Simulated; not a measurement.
# S on Ta(100): change of the work function, part 3 of 5

How does S on the bridge site change the work function of Ta(100) as the layer fills?

Plane-wave DFT, PBE, built-in PAW.

So far, work function, upper face (eV): step 2 (the clean slab) 3.77; step 3 (21 atoms, coverage 0.25 ML, cell 2x2) 4.54.

### Step 4. The covered slab, k-mesh 5×5×1, coverage 0.5 ML

System of this step: Ta10S (S/Ta(100)). The cell holds 22 atoms: 20 Ta and 2 S. Cell: a = 6.620 Å, b = 6.620 Å, c = 26.821 Å, α = 90.0°, β = 90.0°, γ = 90.0°. Vacuum lies along c.

Another coverage, to see how the dipoles act on each other as their distance changes.

Contents of input.yaml:

```yaml
crystal:
  lattice:
    - [6.62, 0.0, 0.0]
    - [0.0, 6.62, 0.0]
    - [0.0, 0.0, 26.8213948339]
  atoms:
    - { symbol: Ta, position: [0.0, 0.0, 0.3355530186] }
    - { symbol: Ta, position: [0.25, 0.25, 0.3972574904] }
    - { symbol: Ta, position: [0.0, 0.0, 0.4594529712] }
    - { symbol: Ta, position: [0.25, 0.25, 0.5224351553] }
    - { symbol: Ta, position: [0.0, 0.0, 0.576228501] }
    - { symbol: Ta, position: [0.0, 0.5, 0.3355530186] }
    - { symbol: Ta, position: [0.25, 0.75, 0.3972574904] }
    - { symbol: Ta, position: [0.0, 0.5, 0.4594529712] }
    - { symbol: Ta, position: [0.25, 0.75, 0.5224351553] }
    - { symbol: Ta, position: [0.0, 0.5, 0.576228501] }
    - { symbol: Ta, position: [0.5, 0.0, 0.3355530186] }
    - { symbol: Ta, position: [0.75, 0.25, 0.3972574904] }
    - { symbol: Ta, position: [0.5, 0.0, 0.4594529712] }
    - { symbol: Ta, position: [0.75, 0.25, 0.5224351553] }
    - { symbol: Ta, position: [0.5, 0.0, 0.576228501] }
    - { symbol: Ta, position: [0.5, 0.5, 0.3355530186] }
    - { symbol: Ta, position: [0.75, 0.75, 0.3972574904] }
    - { symbol: Ta, position: [0.5, 0.5, 0.4594529712] }
    - { symbol: Ta, position: [0.75, 0.75, 0.5224351553] }
    - { symbol: Ta, position: [0.5, 0.5, 0.576228501] }
    - { symbol: S, position: [0.25, 0.0, 0.6644469814] }
    - { symbol: S, position: [0.75, 0.5, 0.6644469814] }
kpoints:
  mp_grid: { grid: [5, 5, 1] }
hamiltonian:
  xc: pbe
scf:
  occupations: { method: fermi_dirac, width: 0.1 }
  convergence: { dr2_threshold: 1.0e-08 }
efield:
  axis: 3
  dipole_correction: true
  ramp_position: 0.97
  ramp_width: 0.06
relax:
  f_tol: 0.02
  max_steps: 60
  constraints: [{ sites: [0, 1, 5, 6, 10, 11, 15, 16] }]
output:
  bader: true
  dos: { projected: true, e_range: [-8, 4] }
  write_potential: true
  write_density: true
  volumetric_format: npy
```

On the command line:

```bash
dft run input.yaml --threads 4 --pin off --max-ram 12288MiB --backend cpu --events-out ev --progress --plain --runs-dir out
```

Numbers of over 12 decimals in the logs are rounded to 6 here.

Output:

```text
[...]
Crystal: 22 atoms, lattice volume = 1175.432 Å³
Basis set: ecut = 420 eV, 22897 PW (Γ), exchange–correlation on 90×90×360 points (8 copies of the dense FFT grid, shifted against one another)
Bands: 164, of which v1, the nominal top of the filled ones, is band 136 counted from 1 (135 counted from 0)
Symmetry: 8 space group operations
[...]
k-points: 9 of 25
[...]
SCF iter   1: F=—  HF=-200437.271604 eV  |F-HF|=—  |Δ(HF+E_count)|=         —  Δρ=7.13e-3  dr2=8.28e0  ethr=1.77e-3  p=-0.628 e·Å  D=-9.67e-2 V/Å  ΔV_dip=2.59 eV  dr2_dipole=4.82e-1  V_vac-E_F(+/−)=6.66/4.07 eV  ⟨swp⟩=11.6  Hψ=7916  notcnv=0
[...]
SCF iter  10: F=-200436.984604 eV  HF=-200436.984604 eV  |F-HF|=4.25e-9  |Δ(HF+E_count)|=   3.47e-8  Δρ=2.59e-7  dr2=1.62e-9  ethr=3.68e-12  p=-0.580 e·Å  D=-8.93e-2 V/Å  ΔV_dip=2.40 eV  dr2_dipole=8.14e-12  V_vac-E_F(+/−)=6.39/4.00 eV  ⟨swp⟩=13.1  Hψ=11093  notcnv=0
SCF 1 converged in 10 iterations: F = -200436.984604 eV  dr2 = 1.62e-9
[...]
relax step   1: F+E_penalty+E_count = -200436.98460431 eV  Δ(F+E_penalty+E_count) = +0.000e0 eV  max|allowed force component| = 3.369e0 eV/Å  Δτ_max = 0.0000 Å  (10 SCF iters, accepted)
[...]
SCF iter  10: F=-200439.382588 eV  HF=-200439.382588 eV  |F-HF|=5.41e-9  |Δ(HF+E_count)|=   2.26e-8  Δρ=2.32e-7  dr2=1.84e-9  ethr=3.68e-12  p=-0.425 e·Å  D=-6.55e-2 V/Å  ΔV_dip=1.76 eV  dr2_dipole=1.67e-10  V_vac-E_F(+/−)=5.75/3.99 eV  ⟨swp⟩=11.3  Hψ=10814  notcnv=0
SCF 2 converged in 10 iterations: F = -200439.382588 eV  dr2 = 1.84e-9
[...]
relax step   2: F+E_penalty+E_count = -200439.38258832 eV  Δ(F+E_penalty+E_count) = -2.398e0 eV  max|allowed force component| = 2.207e0 eV/Å  Δτ_max = 0.1949 Å  (10 SCF iters, accepted)
[...]
SCF iter   1: F=—  HF=-200440.208273 eV  |F-HF|=—  |Δ(HF+E_count)|=         —  Δρ=7.21e-3  dr2=2.13e0  ethr=7.31e-4  p=-0.425 e·Å  D=-6.55e-2 V/Å  ΔV_dip=1.76 eV  dr2_dipole=2.26e-3  V_vac-E_F(+/−)=5.74/3.98 eV  ⟨swp⟩=2.0  Hψ=5285  notcnv=0
[...]
eigensolver tolerance schedule calibrated: the retry pair's looser diagonalisation under-reported the residual by θ = 0.07 (0.11/decade); ethr = c·dr2/N_el runs at the constant in force after the calibration composes with the one it found (an armed cap, an earlier calibration), c = 8.7e-2
[...]
SCF iter   2: F=—  HF=-200440.048636 eV  |F-HF|=—  |Δ(HF+E_count)|=   1.60e-1  Δρ=4.86e-3  dr2=6.88e-1  ethr=6.82e-4  p=-0.167 e·Å  D=-2.57e-2 V/Å  ΔV_dip=0.69 eV  dr2_dipole=4.41e-3  V_vac-E_F(+/−)=4.68/3.99 eV  ⟨swp⟩=3.9  Hψ=3317  notcnv=0
[...]
SCF iter  10: F=-200439.872038 eV  HF=-200439.872038 eV  |F-HF|=2.18e-9  |Δ(HF+E_count)|=   6.20e-9  Δρ=1.71e-7  dr2=1.09e-9  ethr=3.20e-12  p=-0.241 e·Å  D=-3.72e-2 V/Å  ΔV_dip=1.00 eV  dr2_dipole=1.42e-10  V_vac-E_F(+/−)=4.99/3.99 eV  ⟨swp⟩=11.2  Hψ=10670  notcnv=0
SCF 3 converged in 10 iterations: F = -200439.872038 eV  dr2 = 1.09e-9
relax step   3: F+E_penalty+E_count = -200439.87203840 eV  Δ(F+E_penalty+E_count) = -4.895e-1 eV  max|allowed force component| = 1.414e0 eV/Å  Δτ_max = 0.1985 Å  (10 SCF iters, accepted)
[...]
relax step   4: F+E_penalty+E_count = -200440.00531278 eV  Δ(F+E_penalty+E_count) = -1.333e-1 eV  max|allowed force component| = 8.830e-2 eV/Å  Δτ_max = 0.0687 Å  (9 SCF iters, accepted)
[...]
relax step   5: F+E_penalty+E_count = -200440.00856000 eV  Δ(F+E_penalty+E_count) = -3.247e-3 eV  max|allowed force component| = 5.617e-2 eV/Å  Δτ_max = 0.0534 Å  (9 SCF iters, accepted)
SCF iter   1: F=—  HF=-200440.015043 eV  |F-HF|=—  |Δ(HF+E_count)|=         —  Δρ=8.87e-4  dr2=4.87e-2  ethr=1.05e-4  p=-0.304 e·Å  D=-4.68e-2 V/Å  ΔV_dip=1.26 eV  dr2_dipole=2.18e-3  V_vac-E_F(+/−)=5.26/4.00 eV  ⟨swp⟩=2.3  Hψ=2480  notcnv=0
[...]
SCF iter   8: F=-200440.011933 eV  HF=-200440.011933 eV  |F-HF|=2.82e-9  |Δ(HF+E_count)|=   2.41e-8  Δρ=2.31e-7  dr2=2.62e-9  ethr=3.68e-12  p=-0.303 e·Å  D=-4.66e-2 V/Å  ΔV_dip=1.25 eV  dr2_dipole=1.46e-10  V_vac-E_F(+/−)=5.24/4.00 eV  ⟨swp⟩=12.0  Hψ=11148  notcnv=0
SCF 6 converged in 8 iterations: F = -200440.011933 eV  dr2 = 2.62e-9
relax step   6: F+E_penalty+E_count = -200440.01193312 eV  Δ(F+E_penalty+E_count) = -3.373e-3 eV  max|allowed force component| = 1.238e-2 eV/Å  Δτ_max = 0.0155 Å  (8 SCF iters, accepted)
[...]
SCF converged after 8 iterations
Free energy (F): -200440.011933 eV
[...]
Internal energy: -200439.229248 eV  (E = F + TS)
E sigma→0 (E₀):  -200439.620590 eV
Entropy (-TS):   -0.782685 eV (-35.577 meV/atom)
Fermi energy:    3.075050 eV
Dipole field:    D = -0.046592 V/Å  (p = -0.302652 e·Å, saw-weighted, corrected)
Work function:   Φ+ = 5.2447 eV   Φ− = 3.9950 eV
[...]
--- Forces (eV/Å), atoms counted from 1 ---
  atom   1  Ta    -0.06557439     0.00000000     1.26976808
  atom   2  Ta    -0.00000000     0.00605978    -1.26576001
  atom   3  Ta     0.00866557     0.00000000    -0.00345788
  atom   4  Ta    -0.00000000     0.01238495     0.00104039
  atom   5  Ta    -0.00635293     0.00000000    -0.00586345
  atom   6  Ta     0.06557439     0.00000000     1.26976808
  atom   7  Ta    -0.00000000    -0.00605978    -1.26576001
  atom   8  Ta    -0.00866557     0.00000000    -0.00345788
  atom   9  Ta     0.00000000    -0.01238495     0.00104039
  atom  10  Ta     0.00635293     0.00000000    -0.00586345
  atom  11  Ta     0.06557439     0.00000000     1.26976808
  atom  12  Ta    -0.00000000    -0.00605978    -1.26576001
  atom  13  Ta    -0.00866557     0.00000000    -0.00345788
  atom  14  Ta     0.00000000    -0.01238495     0.00104039
  atom  15  Ta     0.00635293     0.00000000    -0.00586345
  atom  16  Ta    -0.06557439     0.00000000     1.26976808
  atom  17  Ta    -0.00000000     0.00605978    -1.26576001
  atom  18  Ta     0.00866557     0.00000000    -0.00345788
  atom  19  Ta    -0.00000000     0.01238495     0.00104039
  atom  20  Ta    -0.00635293     0.00000000    -0.00586345
  atom  21  S      0.00000000     0.00000000     0.00855056
  atom  22  S      0.00000000     0.00000000     0.00855056
  max |Σ_I F_I| component: 9.60e-6 eV/Å
--- Band table (eV; the first three rows and the last of 9) ---
  k-point 0: bands = [... 132 lower, 3.1063, 3.1126, 3.1418, 3.3325, 3.5618, 3.5649, 3.7307, 3.7311, ... 24 higher]
  k-point 1: bands = [... 132 lower, 3.1105, 3.1598, 3.1644, 3.2987, 3.3063, 3.3291, 3.3811, 3.5235, ... 24 higher]
  k-point 2: bands = [... 132 lower, 2.8181, 2.9092, 2.9210, 3.1664, 3.1856, 3.1909, 3.2224, 3.4001, ... 24 higher]
  k-point 8: bands = [... 132 lower, 2.3847, 2.4040, 2.4196, 2.5452, 2.5623, 2.7997, 2.8617, 2.9108, ... 24 higher]
--- Relaxed structure (6 steps of the walk, 6 accepted, 0 SCFs on fresh bases) ---
  F+E_penalty+E_count = -200440.01193312 eV   max|allowed force component| = 1.238e-2 eV/Å
  atoms:
    - { symbol: Ta, position: [0.0, 0.0, 0.335553] }
    - { symbol: Ta, position: [0.25, 0.25, 0.397257] }
    - { symbol: Ta, position: [0.00050983, 0, 0.459464] }
    - { symbol: Ta, position: [0.25, 0.252104, 0.521844] }
    - { symbol: Ta, position: [0.021286, 0, 0.582359] }
    - { symbol: Ta, position: [0.0, 0.5, 0.335553] }
    - { symbol: Ta, position: [0.25, 0.750000, 0.397257] }
    - { symbol: Ta, position: [-0.00050983, 0.5, 0.459464] }
    - { symbol: Ta, position: [0.25, 0.747896, 0.521844] }
    - { symbol: Ta, position: [-0.021286, 0.5, 0.582359] }
    - { symbol: Ta, position: [0.5, 0.0, 0.335553] }
    - { symbol: Ta, position: [0.750000, 0.25, 0.397257] }
    - { symbol: Ta, position: [0.499490, 0, 0.459464] }
    - { symbol: Ta, position: [0.750000, 0.247896, 0.521844] }
    - { symbol: Ta, position: [0.478714, 0, 0.582359] }
    - { symbol: Ta, position: [0.5, 0.5, 0.335553] }
    - { symbol: Ta, position: [0.750000, 0.750000, 0.397257] }
    - { symbol: Ta, position: [0.500510, 0.5, 0.459464] }
    - { symbol: Ta, position: [0.750000, 0.752104, 0.521844] }
    - { symbol: Ta, position: [0.521286, 0.5, 0.582359] }
    - { symbol: S, position: [0.25, 0, 0.651786] }
    - { symbol: S, position: [0.750000, 0.5, 0.651786] }
--- Bader charges: 22 sites ---
  site symbol  charge [e]  shift [e]
     0     Ta     -0.1274     0.0000
     1     Ta      0.0696     0.0000
     2     Ta      0.0813     0.0000
     3     Ta      0.0106     0.0000
     4     Ta      0.4292     0.0010
     5     Ta     -0.1274     0.0000
     6     Ta      0.0696     0.0000
     7     Ta      0.0813     0.0000
     8     Ta      0.0107     0.0000
     9     Ta      0.4293     0.0010
    10     Ta     -0.1274     0.0000
    11     Ta      0.0696     0.0000
    12     Ta      0.0813     0.0000
    13     Ta      0.0106     0.0000
    14     Ta      0.4292     0.0010
    15     Ta     -0.1274     0.0000
    16     Ta      0.0696     0.0000
    17     Ta      0.0813     0.0000
    18     Ta      0.0106     0.0000
    19     Ta      0.4293     0.0010
    20      S     -0.9268     0.0019
    21      S     -0.9268     0.0020
  estimated error of the sums over rays = 6.3e-4 e
```

The job ended after 7.6 min (4 threads of Arm Neoverse V1, shared host; peak memory 4.4 GiB).

The steps of the relaxation:

```tsv
step	energy less that of the first step (eV)	largest force component (eV/Å)
1	0.0000	3.3691
2	-2.3980	2.2074
3	-2.8874	1.4138
4	-3.0207	0.0883
5	-3.0240	0.0562
6	-3.0273	0.0124
```

The run keeps the 8 symmetry operations that it works with, so distortions that break them were not tested.

The atoms that moved most (Å):

```tsv
atom	dx	dy	dz	length
S21	0.000	0.000	-0.340	0.340
S22	0.000	0.000	-0.340	0.340
Ta15	-0.141	0.000	0.164	0.217
Ta5	0.141	0.000	0.164	0.217
Ta20	0.141	0.000	0.164	0.217
Ta10	-0.141	0.000	0.164	0.217
Ta19	0.000	0.014	-0.016	0.021
Ta14	0.000	-0.014	-0.016	0.021
```

The relaxed structure:

```xyz
22
Lattice="6.6200 0.0000 0.0000 0.0000 6.6200 0.0000 0.0000 0.0000 26.8214" Properties=species:S:1:pos:R:3
Ta    0.0000    0.0000    9.0000
Ta    1.6550    1.6550   10.6550
Ta    0.0034    0.0000   12.3235
Ta    1.6550    1.6689   13.9966
Ta    0.1409    0.0000   15.6197
Ta    0.0000    3.3100    9.0000
Ta    1.6550    4.9650   10.6550
Ta   -0.0034    3.3100   12.3235
Ta    1.6550    4.9511   13.9966
Ta   -0.1409    3.3100   15.6197
Ta    3.3100    0.0000    9.0000
Ta    4.9650    1.6550   10.6550
Ta    3.3066    0.0000   12.3235
Ta    4.9650    1.6411   13.9966
Ta    3.1691    0.0000   15.6197
Ta    3.3100    3.3100    9.0000
Ta    4.9650    4.9650   10.6550
Ta    3.3134    3.3100   12.3235
Ta    4.9650    4.9789   13.9966
Ta    3.4509    3.3100   15.6197
S     1.6550    0.0000   17.4818
S     4.9650    3.3100   17.4818
```

This step gave:

```yaml
energy_at_zero_smearing: -200439.6206 eV
work_function_upper_face: 5.245 eV
work_function_lower_face: 3.995 eV
dipole_along_the_normal: -0.3027 e·Å
step_between_the_vacuum_levels: 1.250 eV
```

The density of states has structure finer than the step of the table below, so its rows give means over 0.5 eV, whole bins alone (the curve runs from -8 to 1.98 eV). Peaks (eV: height): -1.62: 37.0, -1.38: 38.2, -1.26: 52.0, -0.87: 47.0, -0.69: 35.9, -0.21: 37.4, 0.39: 60.5.

The density of states by energy, zero at the Fermi level; means over each step:

energy (eV), density of states (states/eV a cell) and a bar:
```
     -7.5        0.2 
     -7.0        1.3 #
     -6.5        1.8 #
     -6.0        1.3 #
     -5.5        3.7 ###
     -5.0        3.9 ###
     -4.5        6.4 ######
     -4.0       18.1 ################
     -3.5       17.2 ###############
     -3.0       25.9 #######################
     -2.5       16.5 ###############
     -2.0       17.6 ################
     -1.5       26.3 #######################
     -1.0       33.6 ##############################
     -0.5       28.2 #########################
      0.0       23.5 #####################
      0.5       24.5 ######################
      1.0       20.1 ##################
      1.5       17.9 ################
```

Projected DOS per atom over height of the atomic layer and energy from the Fermi level. Layers: Ta4 Ta4 Ta4 Ta4 Ta4 S2 from below.

Ten even steps from '0' (0.00 states/eV) to '9' (2.72 states/eV), each cell a mean:
```
522141
411151
621161
932230
433441
534441
546541
555531
432323
232222
333233
343349
122225
122225
011100
000000
000000
000000
000000
000000
000000
000000
```
Columns: height of the atomic layer (Å) from 9 to 17.5 (not evenly spaced); rows upwards: energy from the Fermi level (eV) from -7.96 to 1.95.

The relaxation took 6 steps and lowered the energy by 3.0 eV; the largest force on the free atoms ends at 0.012 eV/Å.

The covered face has 5.24 eV, +1.48 eV against the clean one; the bare back face has moved by +0.03 eV, a measure of how thin the slab is.

### Step 5. The covered slab, k-mesh 9×9×1, coverage 1 ML

System of this step: Ta5S (S/Ta(100)). The cell holds 6 atoms: 5 Ta and 1 S. Cell: a = 3.310 Å, b = 3.310 Å, c = 26.821 Å, α = 90.0°, β = 90.0°, γ = 90.0°. Vacuum lies along c.

Another coverage, to see how the dipoles act on each other as their distance changes.

input.yaml, the sections that differ from step 4:

```yaml
crystal:
  lattice:
    - [3.31, 0.0, 0.0]
    - [0.0, 3.31, 0.0]
    - [0.0, 0.0, 26.8213948339]
  atoms:
    - { symbol: Ta, position: [0.0, 0.0, 0.3355530186] }
    - { symbol: Ta, position: [0.5, 0.5, 0.3972574904] }
    - { symbol: Ta, position: [0.0, 0.0, 0.4594529712] }
    - { symbol: Ta, position: [0.5, 0.5, 0.5224351553] }
    - { symbol: Ta, position: [0.0, 0.0, 0.576228501] }
    - { symbol: S, position: [0.5, 0.0, 0.6644469814] }
kpoints:
  mp_grid: { grid: [9, 9, 1] }
relax:
  f_tol: 0.02
  max_steps: 60
  constraints: [{ sites: [0, 1] }]
output:
  bader: true
  write_potential: true
  write_density: true
  volumetric_format: npy
# hamiltonian, scf, efield: as in step 4
```

Output:

```text
[...]
Crystal: 6 atoms, lattice volume = 293.858 Å³
Basis set: ecut = 420 eV, 5785 PW (Γ), exchange–correlation on 48×48×360 points (8 copies of the dense FFT grid, shifted against one another)
Bands: 43, of which v1, the nominal top of the filled ones, is band 36 counted from 1 (35 counted from 0)
Symmetry: 4 space group operations
[...]
- { symbol: Ta, position: [1.47896949988026e-17, 0.0, 0.587188] }
    - { symbol: S, position: [0.5, 0.0, 0.651199] }
--- Bader charges: 6 sites ---
  site symbol  charge [e]  shift [e]
     0     Ta     -0.1258     0.0000
     1     Ta      0.0792     0.0000
     2     Ta      0.0582     0.0000
     3     Ta     -0.0043     0.0000
     4     Ta      0.7447     0.0020
     5      S     -0.7520     0.0020
  estimated error of the sums over rays = 4.7e-4 e
[key lines of the parts left out:]
SCF converged after 7 iterations
Free energy (F): -50561.859420 eV
Fermi energy:    3.233865 eV
Dipole field:    D = -0.067468 V/Å  (p = -0.109565 e·Å, saw-weighted, corrected)
Work function:   Φ+ = 5.7895 eV   Φ− = 3.9799 eV
```

Run time: 52 s. Hardware: 4 threads; peak memory 0.69 GiB.

This run has no spin polarisation although its electron count is odd.

Relaxation path:

```tsv
step	energy less that of the first step (eV)	largest force component (eV/Å)
1	0.0000	3.8394
2	-0.9848	2.3885
3	-1.4327	0.4344
4	-1.4406	0.0679
5	-1.4415	0.0046
```

The run keeps the 4 symmetry operations that it works with, so distortions that break them were not tested.

The atoms that moved most (Å):

```tsv
atom	dx	dy	dz	length
S6	0.000	0.000	-0.355	0.355
Ta5	0.000	0.000	0.294	0.294
Ta4	0.000	0.000	-0.027	0.027
Ta3	0.000	0.000	-0.015	0.015
```

Final coordinates:

```cif
data_structure
_symmetry_space_group_name_H-M 'P 1'
_symmetry_Int_Tables_number 1
_cell_length_a 3.3100
_cell_length_b 3.3100
_cell_length_c 26.8214
_cell_angle_alpha 90.000
_cell_angle_beta 90.000
_cell_angle_gamma 90.000
_cell_volume 293.86
loop_
_atom_site_label
_atom_site_type_symbol
_atom_site_fract_x
_atom_site_fract_y
_atom_site_fract_z
_atom_site_occupancy
Ta1 Ta 0.00000 0.00000 0.33555 1
Ta2 Ta 0.50000 0.50000 0.39726 1
Ta3 Ta 0.00000 0.00000 0.45889 1
Ta4 Ta 0.50000 0.50000 0.52144 1
Ta5 Ta 0.00000 0.00000 0.58719 1
S6 S 0.50000 0.00000 0.65120 1
```

Running mean over 1.655 Å of the planar mean; the ramp of the sawtooth is left out. Table of electron's electrostatic potential energy less the Fermi level by z:

z (Å), electron's electrostatic potential energy less the Fermi level (eV) and a bar from the least value:
```
        4        4.0 ###########################
        5        4.0 ###########################
        6        3.9 ##########################
        7        3.0 #########################
        8       -2.6 ##############
        9       -9.8 #
       10      -10.2 
       11      -10.1 
       12      -10.1 
       13       -9.9 #
       14       -9.7 #
       15       -9.3 ##
       16       -9.0 ##
       17       -4.7 ##########
       18       -0.5 ##################
       19        4.9 ############################
       20        5.8 ##############################
       21        5.8 ##############################
       22        5.8 ##############################
       23        5.8 ##############################
```

The relaxation took 5 steps and lowered the energy by 1.4 eV; the largest force on the free atoms ends at 0.0046 eV/Å.

The covered face has 5.79 eV, +2.02 eV against the clean one; the bare back face has moved by +0.02 eV, a measure of how thin the slab is.

### Step 6. Work function against coverage

This step: plane-wave DFT, PBE, built-in PAW; work function against coverage.

The runs are now put side by side.

Numbers from this step:

| Item | Value |
| --- | --- |
| work function of the clean face | 3.765 eV |
| largest change of the work function | 2.024 eV |

Work function of the covered face against coverage:

```tsv
coverage (adsorbates/nm²)	work function of the covered face (eV)
0.00	3.77
2.28	4.54
4.56	5.24
9.13	5.79
```

The dipole per adsorbate comes from the change of the cell's dipole. Coverage, by row:

```tsv
coverage (1/nm²)	coverage (ML)	work function (eV)	change (eV)	dipole per adsorbate, positive end outwards (debye)	mean height of the added atoms over the highest substrate atom (Å)
2.282	0.25	4.538	0.7727	-0.88	1.853
4.564	0.5	5.245	1.479	-0.842	1.862
9.127	1	5.789	2.024	-0.584	1.717
```

(Part 3 of 5 ends here.)

[Logs are printed without paths, hosts, clocks, repeated set-up lines and the standing remarks that a program may print on its own settings, such as how far it seeks lower states.]

[Hosts, paths, dates, database ids (printed as entryN), source tags and the programs' standing remarks are cut or masked in the printed files.]

[Maps of the electrostatic potential energy from the program leave out the sawtooth potential of an applied field or a dipole correction, so their vacuum need not be flat; planar profiles and work functions include it.]
